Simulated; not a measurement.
# Ba2H3F (built on the sites of a database entry of Ba2H3I): phonon inputs changed, part 2 of 3

Which inputs matter for the phonons of Ba2H3F (built on the sites of a database entry of Ba2H3I), and which break the run?

DFT PBEsol, scalar-relativistic, plane waves, PAW.

So far. Step 2 (Linear response at the zone centre): Before it was imposed, the acoustic sum rule was missed by 1.2e-5 eV/Å² and the charge sum rule by 0.0040 e. Small misses are needed for a sound result but don't prove that mesh and cutoff are converged. The lowest optical mode is real, 77.0 cm⁻¹.

The structure was built from a prototype and need not be the compound's stable phase.

**3. Phonons on a q mesh**

Stability and thermal properties need the whole zone. Linear response on a 2×2×2 q mesh gives force constants as far as a supercell of that size would, and the tensors from the zone-centre run are typed in so that the long-range dipole term is interpolated apart.

input.yaml

```yaml
crystal:
  lattice:
    - [4.2935918184, 2.8188e-06, 0.0]
    - [-2.1467983504, 3.7183581789, 0.0]
    - [0.0, 0.0, 5.9791168191]
  atoms:
    - { symbol: Ba, position: [0.6666666667, 0.3333333333, 0.7496983071] }
    - { symbol: Ba, position: [0.3333333333, 0.6666666667, 0.2503016929] }
    - { symbol: H, position: [0.6666666667, 0.3333333333, 0.2920896742] }
    - { symbol: H, position: [0.3333333333, 0.6666666667, 0.7079103258] }
    - { symbol: H, position: [0.0, 0.0, 0.5] }
    - { symbol: F, position: [0.0, 0.0, 0.0] }
kpoints:
  mp_grid: { grid: [6, 6, 4] }
hamiltonian:
  xc: pbesol
scf:
  occupations: { method: fixed }
output:
  eigenvalues: true
phonons:
  method: dfpt
  qmesh: [2, 2, 2]
  temperatures: { t_max: 1000, t_step: 50 }
  qpath:
    path:
      - [[0.0, 0.0, 0.0], [0.5, 0.0, 0.0], [0.33333333, 0.33333333, 0.0], [0.0, 0.0, 0.0], [0.0, 0.0, 0.5], [0.5, 0.0, 0.5], [0.33333333, 0.33333333, 0.5], [0.0, 0.0, 0.5]]
      - [[0.5, 0.0, 0.5], [0.5, 0.0, 0.0]]
      - [[0.33333333, 0.33333333, 0.5], [0.33333333, 0.33333333, 0.0]]
    npoints: 10
  non_analytic_term:
    high_frequency_dielectric_tensor: [[4.7524, 0.0, 0.0], [0.0, 4.7524, 0.0], [0.0, 0.0, 4.2701]]
    born_effective_charges:
      - { species: Ba, tensor: [[2.4634, 0.0, 0.0], [0.0, 2.4634, 0.0], [0.0, 0.0, 2.2286]] }
      - { species: Ba, tensor: [[2.4634, 0.0, 0.0], [0.0, 2.4634, 0.0], [0.0, 0.0, 2.2286]] }
      - { species: H, tensor: [[-1.0245, 0.0, 0.0], [0.0, -1.0245, 0.0], [0.0, 0.0, -1.0514]] }
      - { species: H, tensor: [[-1.0245, 0.0, 0.0], [0.0, -1.0245, 0.0], [0.0, 0.0, -1.0514]] }
      - { species: H, tensor: [[-1.2905, 0.0, 0.0], [0.0, -1.2905, 0.0], [0.0, 0.0, -0.7483]] }
      - { species: F, tensor: [[-1.5871, 0.0, 0.0], [0.0, -1.5871, 0.0], [0.0, 0.0, -1.606]] }
    source: "zone-centre run at this cell"
```

The run is started by

```bash
> dft run input.yaml --threads 8 --pin off --max-ram 14336MiB --backend cpu --events-out ev --progress --plain --runs-dir out
```

Numbers of over 12 decimals in the logs are rounded to 6 here.

The program printed:

```text
Warning: phonons: the dynamical matrix that this run interpolates holds no multipole term above the dipole-dipole one, and a site of this crystal is no centre of inversion, so its interpolated transverse optical and acoustic branches and sound speeds can stay off near Gamma, and the density of states and the thermodynamics with them. What a run solves at a wave vector of phonons.qpoints, Gamma apart, where the deck admits one, is free of this, and under fd what a larger phonons.supercell samples
[...]
Crystal: 6 atoms, lattice volume = 95.457 Å³
Basis set: ecut = 420 eV, 1885 PW (Γ), exchange–correlation on 60×60×80 points (8 copies of the dense FFT grid, shifted against one another)
Bands: 21, of which v1, the nominal top of the filled ones, is band 15 counted from 1 (14 counted from 0)
Symmetry: 12 space group operations
k-points: 24 of 144
[...]
SCF iter   1: F=—  HF=-12577.771646 eV  |F-HF|=—  |Δ(HF+E_count)|=         —  Δρ=9.39e-3  dr2=6.20e-2  ethr=1.77e-3  ⟨swp⟩=4.8  Hψ=2323  notcnv=0  defer=93
[...]
SCF iter   9: F=-12577.754079 eV  HF=-12577.754079 eV  |F-HF|=3.64e-12  |Δ(HF+E_count)|=  6.37e-11  Δρ=4.87e-8  dr2=3.05e-12  ethr=1.00e-12  ⟨swp⟩=12.6  Hψ=3899  notcnv=0
SCF 1 converged in 9 iterations: F = -12577.754079 eV  dr2 = 3.05e-12
[...]
NSCF: frozen V_eff on 24 k-points
[...]
DFPT response loops at q = (0, 0, 0) (fractional): preconditioner auto → Resta (q_TF=auto, 2.250 Å⁻¹)  ε∞=5.8 (no band partly filled); β = 1.00, the filter's whole step (`scf.mixing.beta` (0.50) is not read by the response loops at its default; to damp them type it under 1.00, their step now; it binds the ground state too); Broyden in place of MSR1
[...]
SCF converged after 9 iterations
Free energy (F): -12577.754079 eV
[...]
Internal energy: -12577.754079 eV  (E = F + TS)
E sigma→0 (E₀):  -12577.754079 eV
Fermi energy:    7.771586 eV
[...]
--- Band table (eV; the first three rows and the last of 24) ---
  k-point 0: bands = [... 11 lower, 2.8462, 3.9475, 5.0764, 7.7716, 11.1535, 11.1535, 11.4751, 11.4751, ... 2 higher]
  k-point 1: bands = [... 11 lower, 2.8327, 4.3886, 5.1650, 7.6982, 10.5980, 10.5980, 11.4676, 11.5257, ... 2 higher]
  k-point 2: bands = [... 11 lower, 2.8192, 5.0409, 5.0670, 7.5483, 10.3521, 10.3521, 11.3355, 11.5727, ... 2 higher]
  k-point 23: bands = [... 11 lower, 3.1841, 6.0106, 6.1891, 6.1891, 9.8976, 9.8976, 11.9623, 12.4568, ... 2 higher]
--- Phonons (Γ-DFPT): 8 representative perturbations + reference (Σ response iterations 29) ---
  ASR residual: 1.787e-5 → 0.000e0 eV/Å²; symmetrization residual: 7.958e-7 eV/Å²
  ASR residual per site (eV/Å²): 1.79e-5 1.79e-5 9.57e-6 9.57e-6 4.96e-6 5.50e-6
[...]
--- Phonons (arbitrary-q DFPT): 4 irreducible q on the 2×2×2 mesh ---
  q = [0.0000, 0.0000, 0.0000] (star 1, of the zone-centre solve; hermiticity 2.01e-7, symmetrization 9.56e-8): -0.00 0.00 0.00 76.97 76.97 110.10 125.08 125.08 158.96 432.79 494.50 494.50 500.93 736.47 1008.81 1008.81 1011.99 1011.99
  q = [0.0000, 0.0000, -0.5000] (star 1, 8 solved perturbations in 400 linear systems a pass and spin channel, the states on 76 of 144 k-point pairs; hermiticity 2.00e-5, symmetrization 6.66e-6): 51.74 51.74 56.19 56.19 62.58 92.85 125.05 125.05 240.09 494.47 494.47 582.42 603.92 829.33 1008.85 1008.85 1012.87 1012.87
[...]
sum rule: each row above includes the acoustic sum rule's correction from the zone centre's row sums; it moved no ω² by more than (1.61 cm⁻¹)²
  mesh force constants: q→R imaginary residual 8.84e-18; ASR residual 1.787e-5 → 0.000e0 eV/Å²; symmetrization residual 5.329e-15 eV/Å²
  interpolated dispersion: 94 rows × 18 modes
  density of states and harmonic sums: on the 18×18×12 q-mesh, interpolated from the force constants of a 2×2×2 supercell (with the dipole–dipole term of supplied tensors)
  largest difference from the sums on the solved wave vectors: F 1.26e-1 eV, S 1.70e-4 and C_V 4.30e-5 eV/K
  zero-point energy: 0.484979 eV/cell   skipped modes (ω ≤ 0): 94, of them read as no rigid motion or as one in doubt: 91 (2.415e-1 modes/cell left out, lowest -34.04 cm⁻¹)   left out of the sums: 1.35e-2 of the cell's modes: C_V's classical limit lies that fraction below 3 k_B per atom; for a crystal, a wire or a layer, F and S can be off by more, and a phonons.interpolated_qmesh denser along its periods is the remedy for the sampling
```

Run time: 52 s. Hardware: 8 threads of Arm Neoverse V2, shared host; peak memory 0.84 GiB.

This step gave:

```yaml
sum_rule_residual_before_enforcement: 1.79e-5 eV/Å²
lowest_frequency_on_the_path: -34.04 cm⁻¹
highest_frequency_on_the_path_or_at_a_solved_wavevector: 1113 cm⁻¹
lowest_mode_on_the_q_mesh_acoustic_modes_at_gamma_apart: -34.04 cm⁻¹
```

Frequencies (cm⁻¹) solved at each irreducible wavevector; negative means imaginary. Frequencies by wavevector, by row:

```csv
q in reciprocal lattice units,star,mode 1,mode 2,mode 3,mode 4,mode 16,mode 17,mode 18
0 0 0,1,0,0,0,77,1009,1012,1012
0 0 -0.5,1,51.7,51.7,56.2,56.2,1009,1013,1013
0 -0.5 0,3,31.3,58.7,73.3,80.9,993.6,1050,1054
0 -0.5 -0.5,3,-34,65.6,67,76,994,1052,1053
```

Symmetry leaves 4 wavevectors to solve. The lowest mode among them, the acoustic zeros apart, lies at q = (0, -0.5, -0.5) and is imaginary, 34.0i cm⁻¹, so the energy falls along it.

**4. Test: a typed displacement of 0.3 Å**

The change under test: a typed displacement of 0.3 Å. A short step drowns in force noise and a long one picks up anharmonic terms. Against the base run the input also has finite displacements, to which this key belongs, in place of linear response, in the unit cell, no typed dielectric and Born tensors and a cap on SCF iterations.

input.yaml, the sections that differ from step 3:

```yaml
scf:
  occupations: { method: fixed }
  max_iter: 50
phonons:
  method: fd
  supercell: [1, 1, 1]
  amplitude: 0.3
# crystal, kpoints, hamiltonian, output: as in step 3
```

The program printed:

```text
[...]
Crystal: 6 atoms, lattice volume = 95.457 Å³
Basis set: ecut = 420 eV, 1885 PW (Γ), exchange–correlation on 60×60×80 points (8 copies of the dense FFT grid, shifted against one another)
Bands: 21, of which v1, the nominal top of the filled ones, is band 15 counted from 1 (14 counted from 0)
Symmetry: 12 space group operations
k-points: 24 of 144
[...]
SCF iter   1: F=—  HF=-12577.771605 eV  |F-HF|=—  |Δ(HF+E_count)|=         —  Δρ=9.39e-3  dr2=6.20e-2  ethr=1.77e-3  ⟨swp⟩=4.8  Hψ=2323  notcnv=0  defer=93
[...]
SCF iter   8: F=-12577.754079 eV  HF=-12577.754079 eV  |F-HF|=4.91e-11  |Δ(HF+E_count)|=  6.31e-10  Δρ=3.21e-7  dr2=9.67e-11  ethr=3.33e-12  ⟨swp⟩=11.5  Hψ=3475  notcnv=0
SCF 1 converged in 8 iterations: F = -12577.754079 eV  dr2 = 9.67e-11
[...]
WARN: the harmonic batch is taken at displacements of 0.15 Å and a dr2 threshold of 1.0e-9 eV from here on, in place of the typed 0.3 Å and 1.0e-9 eV, a step that its levels, its solves or its constants may not bear out (scf.occupations.method, Limitations)
SCF iter   1: F=—  HF=-12577.771605 eV  |F-HF|=—  |Δ(HF+E_count)|=         —  Δρ=9.39e-3  dr2=6.20e-2  ethr=1.77e-3  ⟨swp⟩=4.8  Hψ=2323  notcnv=0  defer=93
[...]
SCF iter   8: F=-12577.754079 eV  HF=-12577.754079 eV  |F-HF|=4.91e-11  |Δ(HF+E_count)|=  6.31e-10  Δρ=3.21e-7  dr2=9.67e-11  ethr=3.33e-12  ⟨swp⟩=11.5  Hψ=3475  notcnv=0
SCF 2 converged in 8 iterations: F = -12577.754079 eV  dr2 = 9.67e-11
Symmetry: 2 space group operations
k-points: 47 of 144 (time reversal used)
[...]
iter 1 solved again at ethr=1.24e-3 eV; its pass at ethr=3.10e-3 eV (dr2=3.73e-1 eV) is discarded
[...]
SCF iter   9: F=-12577.735287 eV  HF=-12577.735287 eV  |F-HF|=0.00e0  |Δ(HF+E_count)|=  9.09e-11  Δρ=7.75e-8  dr2=4.73e-12  ethr=1.00e-12  ⟨swp⟩=4.5  Hψ=3321  notcnv=0
SCF 3 converged in 9 iterations: F = -12577.735287 eV  dr2 = 4.73e-12
[...]
SCF iter   9: F=-12577.739234 eV  HF=-12577.739234 eV  |F-HF|=1.82e-12  |Δ(HF+E_count)|=  2.00e-11  Δρ=4.70e-8  dr2=2.15e-12  ethr=1.00e-12  ⟨swp⟩=4.1  Hψ=3285  notcnv=0
SCF 4 converged in 9 iterations: F = -12577.739234 eV  dr2 = 2.15e-12
[...]
SCF iter   8: F=-12577.705169 eV  HF=-12577.705169 eV  |F-HF|=3.82e-11  |Δ(HF+E_count)|=   3.06e-9  Δρ=2.21e-7  dr2=5.50e-11  ethr=1.00e-12  ⟨swp⟩=3.9  Hψ=4228  notcnv=0
SCF 5 converged in 8 iterations: F = -12577.705169 eV  dr2 = 5.50e-11
[...]
SCF iter   1: F=—  HF=-12577.727757 eV  |F-HF|=—  |Δ(HF+E_count)|=         —  Δρ=4.59e-3  dr2=5.51e-2  ethr=1.52e-4  ⟨swp⟩=1.1  Hψ=5858  notcnv=0  defer=137
eigensolver tolerance schedule calibrated: the retry pair's looser diagonalisation under-reported the residual by θ = 0.17 (0.13/decade); ethr = c·dr2/N_el runs at the constant in force after the calibration composes with the one it found (an armed cap, an earlier calibration), c = 5.9e-2
[...]
SCF iter   2: F=—  HF=-12577.713989 eV  |F-HF|=—  |Δ(HF+E_count)|=   1.38e-2  Δρ=2.20e-3  dr2=1.04e-2  ethr=1.09e-4  ⟨swp⟩=3.0  Hψ=1560  notcnv=0  defer=188
[...]
SCF 6 converged in 8 iterations: F = -12577.710851 eV  dr2 = 2.91e-11
[...]
SCF 7 converged in 8 iterations: F = -12577.720549 eV  dr2 = 6.98e-11
[...]
SCF 8 converged in 9 iterations: F = -12577.725574 eV  dr2 = 2.01e-12
the harmonic batch is solved at displacements of 0.075 Å and a dr2 threshold of 1.0e-9 eV too, to whose constants those of 0.15 Å and 1.0e-9 eV are held (scf.occupations.method, Limitations)
[...]
SCF 9 converged in 8 iterations: F = -12577.754079 eV  dr2 = 9.67e-11
[...]
SCF 10 converged in 8 iterations: F = -12577.749488 eV  dr2 = 2.51e-11
[...]
SCF 11 converged in 8 iterations: F = -12577.750371 eV  dr2 = 5.71e-11
[...]
SCF 12 converged in 8 iterations: F = -12577.742271 eV  dr2 = 1.13e-11
[...]
SCF 13 converged in 8 iterations: F = -12577.743003 eV  dr2 = 1.45e-11
[...]
SCF 14 converged in 8 iterations: F = -12577.746006 eV  dr2 = 1.39e-11
[...]
SCF 15 converged in 8 iterations: F = -12577.746677 eV  dr2 = 2.63e-11
the harmonic batch is taken at displacements of 0.075 Å and a dr2 threshold of 1.0e-9 eV from here on, in place of 0.15 Å and 1.0e-9 eV, a step that its levels, its solves or its constants may not bear out (scf.occupations.method, Limitations); of what is allowed (1 % of a squared frequency or a pattern's product, and what the solves leave) the two part by 7.63
[...]
SCF 16 converged in 8 iterations: F = -12577.754079 eV  dr2 = 9.67e-11
[...]
SCF 17 converged in 8 iterations: F = -12577.752937 eV  dr2 = 9.51e-12
[...]
SCF 18 converged in 8 iterations: F = -12577.753152 eV  dr2 = 2.03e-12
[...]
SCF 19 converged in 8 iterations: F = -12577.751173 eV  dr2 = 3.27e-12
[...]
SCF 20 converged in 8 iterations: F = -12577.751272 eV  dr2 = 3.74e-12
[...]
SCF iter   8: F=-12577.752093 eV  HF=-12577.752093 eV  |F-HF|=1.09e-11  |Δ(HF+E_count)|=  1.64e-10  Δρ=8.54e-8  dr2=8.10e-12  ethr=1.00e-12  ⟨swp⟩=4.5  Hψ=3327  notcnv=0
SCF 21 converged in 8 iterations: F = -12577.752093 eV  dr2 = 8.10e-12
[...]
SCF iter   8: F=-12577.752198 eV  HF=-12577.752198 eV  |F-HF|=3.64e-12  |Δ(HF+E_count)|=  1.69e-10  Δρ=9.25e-8  dr2=8.45e-12  ethr=1.00e-12  ⟨swp⟩=5.0  Hψ=3805  notcnv=0
SCF 22 converged in 8 iterations: F = -12577.752198 eV  dr2 = 8.45e-12
[...]
SCF iter   1: F=—  HF=-12577.771605 eV  |F-HF|=—  |Δ(HF+E_count)|=         —  Δρ=9.39e-3  dr2=6.20e-2  ethr=1.77e-3  ⟨swp⟩=4.8  Hψ=2323  notcnv=0  defer=93
[...]
SCF iter   8: F=-12577.754079 eV  HF=-12577.754079 eV  |F-HF|=4.91e-11  |Δ(HF+E_count)|=  6.31e-10  Δρ=3.21e-7  dr2=9.67e-11  ethr=3.33e-12  ⟨swp⟩=11.5  Hψ=3475  notcnv=0
SCF 23 converged in 8 iterations: F = -12577.754079 eV  dr2 = 9.67e-11
[...]
SCF iter   7: F=-12577.753794 eV  HF=-12577.753794 eV  |F-HF|=2.73e-11  |Δ(HF+E_count)|=   2.66e-9  Δρ=2.13e-7  dr2=3.69e-11  ethr=1.00e-12  ⟨swp⟩=4.0  Hψ=4218  notcnv=0
SCF 24 converged in 7 iterations: F = -12577.753794 eV  dr2 = 3.69e-11
[...]
SCF iter   7: F=-12577.753847 eV  HF=-12577.753847 eV  |F-HF|=9.09e-12  |Δ(HF+E_count)|=  2.60e-10  Δρ=1.46e-7  dr2=1.92e-11  ethr=1.00e-12  ⟨swp⟩=4.8  Hψ=3400  notcnv=0
SCF 25 converged in 7 iterations: F = -12577.753847 eV  dr2 = 1.92e-11
[...]
SCF iter   7: F=-12577.753357 eV  HF=-12577.753357 eV  |F-HF|=3.27e-11  |Δ(HF+E_count)|=   1.24e-9  Δρ=1.82e-7  dr2=3.22e-11  ethr=1.00e-12  ⟨swp⟩=5.0  Hψ=3977  notcnv=0
SCF 26 converged in 7 iterations: F = -12577.753357 eV  dr2 = 3.22e-11
[...]
SCF iter   7: F=-12577.753373 eV  HF=-12577.753373 eV  |F-HF|=2.73e-11  |Δ(HF+E_count)|=   1.39e-9  Δρ=1.73e-7  dr2=3.02e-11  ethr=1.00e-12  ⟨swp⟩=3.4  Hψ=4223  notcnv=0
SCF 27 converged in 7 iterations: F = -12577.753373 eV  dr2 = 3.02e-11
[...]
SCF iter   7: F=-12577.753583 eV  HF=-12577.753583 eV  |F-HF|=2.55e-11  |Δ(HF+E_count)|=  1.86e-10  Δρ=2.46e-7  dr2=5.95e-11  ethr=1.00e-12  ⟨swp⟩=5.0  Hψ=3752  notcnv=0
SCF 28 converged in 7 iterations: F = -12577.753583 eV  dr2 = 5.95e-11
[...]
SCF iter   7: F=-12577.753607 eV  HF=-12577.753607 eV  |F-HF|=2.55e-11  |Δ(HF+E_count)|=  1.47e-10  Δρ=2.78e-7  dr2=6.71e-11  ethr=1.00e-12  ⟨swp⟩=3.6  Hψ=4406  notcnv=0
SCF 29 converged in 7 iterations: F = -12577.753607 eV  dr2 = 6.71e-11
[...]
SCF converged after 8 iterations
Free energy (F): -12577.754079 eV
[...]
Internal energy: -12577.754079 eV  (E = F + TS)
E sigma→0 (E₀):  -12577.754079 eV
Fermi energy:    7.771586 eV
[...]
--- Forces (eV/Å), atoms counted from 1 ---
  atom   1  Ba     0.00000000     0.00000000     0.00021312
  atom   2  Ba    -0.00000000    -0.00000000    -0.00021312
  atom   3  H     -0.00000000    -0.00000000     0.00064946
  atom   4  H      0.00000000     0.00000000    -0.00064946
  atom   5  H      0.00000000     0.00000000     0.00000000
  atom   6  F      0.00000000     0.00000000     0.00000000
  max |Σ_I F_I| component: 1.85e-17 eV/Å
--- Band table (eV; the first three rows and the last of 24) ---
  k-point 0: bands = [... 11 lower, 2.8462, 3.9475, 5.0764, 7.7716, 11.1535, 11.1535, 11.4751, 11.4751, ... 2 higher]
  k-point 1: bands = [... 11 lower, 2.8327, 4.3886, 5.1650, 7.6982, 10.5980, 10.5980, 11.4676, 11.5257, ... 2 higher]
  k-point 2: bands = [... 11 lower, 2.8192, 5.0409, 5.0670, 7.5483, 10.3521, 10.3521, 11.3355, 11.5727, ... 2 higher]
  k-point 23: bands = [... 11 lower, 3.1841, 6.0106, 6.1891, 6.1891, 9.8976, 9.8976, 11.9623, 12.4568, ... 2 higher]
--- Phonons: 6 displaced members + reference (amplitude 0.01875 Å, Σ member SCF iterations 42) ---
  symmetry images taken by strict's conditions (phonons.symmetry_images: auto; settled by no image being taken that strict refuses)
  ASR residual: 4.818e-4 → 0.000e0 eV/Å²; symmetrization residual: 3.454e-4 eV/Å²
  largest component of a force at the reference: 6.5e-4 eV/Å
  ASR residual per site (eV/Å²): 7.11e-5 7.11e-5 1.64e-4 1.64e-4 3.83e-4 4.82e-4
[...]
zero-point energy: 0.472163 eV/cell   skipped modes (ω ≤ 0): 3   left out of the sums: 5.24e-5 of the cell's modes: C_V's classical limit lies that fraction below 3 k_B per atom; for a crystal, a wire or a layer, F and S can be off by more, and a phonons.interpolated_qmesh denser along its periods is the remedy for the sampling
```

The job ended after 24 s (8 threads; peak memory 0.48 GiB).

Numbers from this step:

```
sum-rule residual before enforcement : 4.82e-4 eV/Å²
lowest optical zone-centre mode      : 76.98 cm⁻¹
```

Without the LO-TO term. Patterns of degenerate modes are one choice out of their space. Modes at Γ, with each element's share of the kinetic energy:

```
mode  frequency (cm⁻¹)  symmetry  Ba %  H %  F %
   1               0.0  acoustic    93    1    6
   2               0.0  acoustic    93    1    6
   3               0.0  acoustic    93    1    6
   4              77.0        Eg   100    0    0
   5              77.0        Eg   100    0    0
   6             110.1       A1g    99    1    0
   7             125.2        Eu     7    0   93
   8             125.2        Eu     7    0   93
   9             159.0       A2u     7    4   88
  10             432.7       A2u     0   96    4
  11             494.6        Eu     0   99    0
  12             494.6        Eu     0   99    0
  13             500.9       A1g     1   99    0
  14             736.4       A2u     0   98    2
  15            1008.9        Eg     0  100    0
  16            1008.9        Eg     0  100    0
  17            1012.1        Eu     0   99    0
  18            1012.1        Eu     0   99    0
```

With finite displacements and a typed displacement of 0.3 Å in place of linear response, the modes at Γ move by up to 0.1 cm⁻¹. The program judged the typed step too long and went on with 0.01875 Å, as its log says.

[end of part 2 of 3]

[Logs are printed without paths, hosts, clocks, repeated set-up lines and the standing remarks that a program may print on its own settings, such as how far it seeks lower states.]

[Hosts, paths, dates, database ids (printed as entryN), source tags and the programs' standing remarks are cut or masked in the printed files.]
